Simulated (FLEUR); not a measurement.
# Anisotropy of free FeCo(001) film, 3 layers with FLEUR, part 2 of 2

Wanted: anisotropy for free FeCo(001) film, 3 layers, with the cost of each step.

FLEUR MaX-R8.1; PBE; all-electron FLAPW film, Dirac cores, scalar-relativistic bands.

So far. Step 2 (The magnetic state): After 39 cycles the largest moment stands at 3.02 μB.

## 5. Spin–orbit coupling, moments along z

Level of this step: PBE; all-electron FLAPW film, Dirac cores, scalar-relativistic bands with spin-orbit coupling (FLEUR).

Spin–orbit coupling ties the spins to the lattice and lets orbital moments form.

A new self-consistent run of the start ferro +++, with the moments along z. The k list default-1 (kpts.xml, not shown) is a Γ-centred 26×26×1 mesh.

inp.xml

```
<?xml version="1.0" encoding="UTF-8" standalone="no"?>
<fleurInput fleurInputVersion="0.39">
   <comment>
      Fe2Co
   </comment>
   <calculationSetup>
      <cutoffs Kmax="3.69" Gmax="11.1" GmaxXC="11.1" numbands="109"/>
      <scfLoop itmax="150" minDistance="0.00002" maxIterBroyd="15" imix="Anderson" alpha="0.03" precondParam="0.0" spinf="2.0" sdNocoIR="T"/>
      <coreElectrons ctail="T" frcor="F" kcrel="0" coretail_lmax="0"/>
      <xcFunctional name="pbe" relativisticCorrections="F"/>
      <magnetism jspins="2"/>
      <soc l_soc="T" theta="0.0" phi="0.0" spav="F"/>
      <expertModes spex="0" secvar="F"/>
      <geometryOptimization l_f="F" forcealpha="1.0" forcemix="BFGS" epsdisp="0.00001" epsforce="0.00001"/>
      <ldaU l_linMix="F" mixParam="0.05" spinf="1.0"/>
   </calculationSetup>
   <cell>
      <bzIntegration valenceElectrons="49.0" mode="hist" fermiSmearingEnergy="0.00183747">
         <kPointListSelection listName="default-1"/>
         <xi:include xmlns:xi="http://www.w3.org/2001/XInclude" href="kpts.xml"> </xi:include>
      </bzIntegration>
      <xi:include xmlns:xi="http://www.w3.org/2001/XInclude" href="sym.xml"> </xi:include>
      <filmLattice scale="1.0" dVac="10.64" dTilda="13.14">
         <bravaisMatrixFilm>
            <row-1>    5.3989475379821998     0.0000000000000000</row-1>
            <row-2>    0.0000000000000000     5.3989475379821998</row-2>
         </bravaisMatrixFilm>
         <vacuumEnergyParameters vacuum="1" spinUp="-.25" spinDown="-.25"/>
      </filmLattice>
   </cell>
   <atomSpecies>
      <species name="Iron (Fe) 2.801" element="Fe" atomicNumber="26">
         <mtSphere radius="2.22" gridPoints="735" logIncrement="0.017"/>
         <atomicCutoffs lmax="8" lnonsphr="6"/>
         <electronConfig flipSpins="F">
            <coreConfig>(1s1/2) (2s1/2) (2p1/2) (2p3/2)</coreConfig>
            <valenceConfig>(3s1/2) (3p1/2) (3p3/2) (4s1/2) (3d3/2) (3d5/2)</valenceConfig>
            <stateOccupation state="(3d3/2)" spinUp="1.4005" spinDown="0.9995"/>
            <stateOccupation state="(3d5/2)" spinUp="3.0" spinDown="0.6"/>
         </electronConfig>
         <energyParameters s="4" p="4" d="3" f="4"/>
         <lo type="SCLO" l="0" n="3" eDeriv="0"/>
         <lo type="SCLO" l="1" n="3" eDeriv="0"/>
      </species>
      <species name="Cobalt (Co2.000" element="Co" atomicNumber="27">
         <mtSphere radius="2.22" gridPoints="735" logIncrement="0.017"/>
         <atomicCutoffs lmax="8" lnonsphr="6"/>
         <electronConfig flipSpins="F">
            <coreConfig>(1s1/2) (2s1/2) (2p1/2) (2p3/2)</coreConfig>
            <valenceConfig>(3s1/2) (3p1/2) (3p3/2) (4s1/2) (3d3/2) (3d5/2)</valenceConfig>
            <stateOccupation state="(3d3/2)" spinUp="1.5" spinDown="1.3"/>
            <stateOccupation state="(3d5/2)" spinUp="3.0" spinDown="1.2"/>
         </electronConfig>
         <energyParameters s="4" p="4" d="3" f="4"/>
         <lo type="SCLO" l="0" n="3" eDeriv="0"/>
         <lo type="SCLO" l="1" n="3" eDeriv="0"/>
      </species>
   </atomSpecies>
   <atomGroups>
      <atomGroup species="Iron (Fe) 2.801">
         <filmPos label="                   1">.0000000000 .0000000000 -2.6994660098</filmPos>
         <filmPos label="                   3">.0000000000 .0000000000 2.6994660098</filmPos>
         <force calculate="T" relaxXYZ="TTT"/>
      </atomGroup>
      <atomGroup species="Cobalt (Co2.000">
         <filmPos label="                   2">1.000/2.000 1.000/2.000 .0000000000</filmPos>
         <force calculate="T" relaxXYZ="TTT"/>
      </atomGroup>
   </atomGroups>
   <output dos="F" band="F" slice="F">
      <bandDOS minEnergy="-.5*Htr" maxEnergy="0.5*Htr" sigma="0.015" storeEVData="T"/>
      <plotting iplot="0" polar="F">
         <plot TwoD="T" vec1="  1.0  0.0  0.0" vec2="  0.0  1.0  0.0" vec3="  0.0  0.0  1.0" zero="  0.0  0.0 -0.5" file="plot"/>
      </plotting>
      <moessbauerParams electricFieldGradient="F" isomerShift="F" coreHyperfine="F" valenceHyperfine="F"/>
   </output>
</fleurInput>
```

crystal.txt

```
Fe2Co
&input film=T cartesian=F /
2.85700000000  0.00000000000  0.00000000000
0.00000000000  2.85700000000  0.00000000000
0.00000000000  0.00000000000  1.00000000000
1.8897261246
1.0 1.0 1.0

3
26 0.00000000000  0.00000000000  -2.69946600981 : 2.801
27 0.50000000000  0.50000000000  0.00000000000 : 2.000
26 0.00000000000  0.00000000000  2.69946600981 : 2.801

&soc 0.0000000 0.0000000 /
&kpt div1=26 div2=26 div3=1 gamma=T /
```

Started as:

```
$ OMP_NUM_THREADS=1 inpgen -f crystal.txt > inpgen.log  # inp.xml is then edited as shown
$ OMP_NUM_THREADS=1 mpirun -n 4 fleur_MPI > fleur.log
```

Output:

```text
[banner, memory and clock lines left out]
Welcome to FLEUR        (www.flapw.de)
      MaX-Release 8.1          (www.max-centre.eu)

 ========== k-point set info ==========
 Selected k-point list: default-1
 k-point list type: mesh
 0 x 0 x 0
 Number of k points: 172

 [... set-up left out ...]
 Iteration:     1   Distance:      31.18048712 me/bohr^3
 Iteration:     2   Distance:      17.79202657 me/bohr^3
 Iteration:     3   Distance:      17.67288677 me/bohr^3
 Iteration:     4   Distance:      10.24979198 me/bohr^3
 Iteration:     5   Distance:       9.26555618 me/bohr^3
 Iteration:     6   Distance:       7.90441795 me/bohr^3
 Iteration:     7   Distance:       5.81580491 me/bohr^3
 Iteration:     8   Distance:       4.83915779 me/bohr^3
 Iteration:     9   Distance:       3.94866445 me/bohr^3
 Iteration:    10   Distance:       2.04249507 me/bohr^3
 Iteration:    11   Distance:       2.02901664 me/bohr^3
 Iteration:    12   Distance:       0.91181734 me/bohr^3
 Iteration:    13   Distance:       0.38931742 me/bohr^3
 Iteration:    14   Distance:       0.28458589 me/bohr^3
[... lines left out ...]
 Iteration:    23   Distance:       0.00291253 me/bohr^3
 Iteration:    24   Distance:       0.00074838 me/bohr^3
 Iteration:    25   Distance:       0.00050763 me/bohr^3
 Iteration:    26   Distance:       0.00012189 me/bohr^3
 Iteration:    27   Distance:       0.00003845 me/bohr^3
 Iteration:    28   Distance:       0.00004527 me/bohr^3
 Iteration:    29   Distance:       0.00001179 me/bohr^3

 ********************************************************************
 Run finished successfully
 Stop message:
   all done
 ********************************************************************

--- out.xml (last complete iteration) ---
<iteration numberForCurrentRun="   29" overallNumber="   29">
         [... left out ...]
         <bandgap value="0.0000000000" units="eV"/>
         <sumValenceSingleParticleEnergies value="-65.6349439925" units="Htr"/>
         <FermiEnergy value="-0.1412996733" units="Htr"/>
         [... left out ...]
         <magneticMomentsInMTSpheres units="muBohr">
            <globalMagMoment atomType="1" vec="0.00000   0.00000   3.00084"/>
            <globalMagMoment atomType="2" vec="0.00000   0.00000   1.79926"/>
         </magneticMomentsInMTSpheres>
         <orbitalMomentsInMTSpheres units="muBohr">
            <globalMagMoment atomType="1" vec="0.00000   0.00000   0.11382"/>
            <globalMagMoment atomType="2" vec="0.00000   0.00000   0.07499"/>
         </orbitalMomentsInMTSpheres>
         [... left out ...]
         <totalEnergy value="    -3938.9882824138" units="Htr">
            <sumOfEigenvalues value="    -2313.1759927774">
               <coreElectrons value="-2247.5410487849"/>
               <valenceElectrons value="-65.6349439925"/>
            </sumOfEigenvalues>
         [... left out ...]
            <freeEnergy value="-3938.9895856115"/>
            <extrapolationTo0K value="-3938.9889340127"/>
         </totalEnergy>
         <densityConvergence units="me/bohr^3">
            <chargeDensity spin="1" distance="0.0000037731"/>
            <chargeDensity spin="2" distance="0.0000102765"/>
            <overallChargeDensity distance="0.0000100328"/>
            <spinDensity distance="0.0000117910"/>
         </densityConvergence>
      </iteration>
```

Run time: 5.3 min. Hardware: 4 MPI ranks of Arm Neoverse V2, shared host; peak memory 0.74 GiB; 21 min of CPU time.

Spin moment in the muffin-tin sphere by atom:

| atom | spin moment in the muffin-tin sphere (μB) |
| --- | --- |
| Fe1 | 3.00 |
| Co2 | 1.80 |
| Fe3 | 3.00 |

Read from the output:

* free energy: -107185.3670 eV
* program's band gap on this mesh (in a metal only a level spacing): 0 eV
* magnetization: 7.882 μB
* final state: ferromagnetic
* orbital moment along the spin: 0.1138 μB

Orbital moment in the sphere, along the spin axis by atom:

| atom | orbital moment in the sphere, along the spin axis (μB) |
| --- | --- |
| Fe1 | 0.114 |
| Co2 | 0.075 |
| Fe3 | 0.114 |

## 6. Summary of results

- reference state: ferromagnetic
- largest sphere moment: 3.02 μB
- easy direction of those tried: z
- energy along x less z, force theorem: 1.08 meV a primitive cell
- orbital moment on the atom of largest spin, along its spin (spin–orbit run): 0.114 μB

**Reading.** By the force theorem the moments prefer z; shape anisotropy is not in it, and in a film it favours the plane. The difference for the second direction goes from 1.1 meV (mesh 17×17×1, 97 states, 1.9 min of CPU time) to 1.1 meV (mesh 26×26×1, 97 states, 4.1 min). The orbital moment is parallel to the spin. The state was typed, and no other order was converged beside it, so it need not be the ground state.

[Logs and program files are shortened in this print: banners, set-up blocks, solver, clock and traceback lines can be left out without a mark of their own.]

[Logs are printed without paths, hosts, clocks, repeated set-up lines and the standing remarks that a program may print on its own settings, such as how far it seeks lower states.]

[Hosts, paths, dates, database ids (printed as entryN), source tags and the programs' standing remarks are cut or masked in the printed files.]

[Where a cell is said to come from a database of computed structures, the database is the Materials Project.]
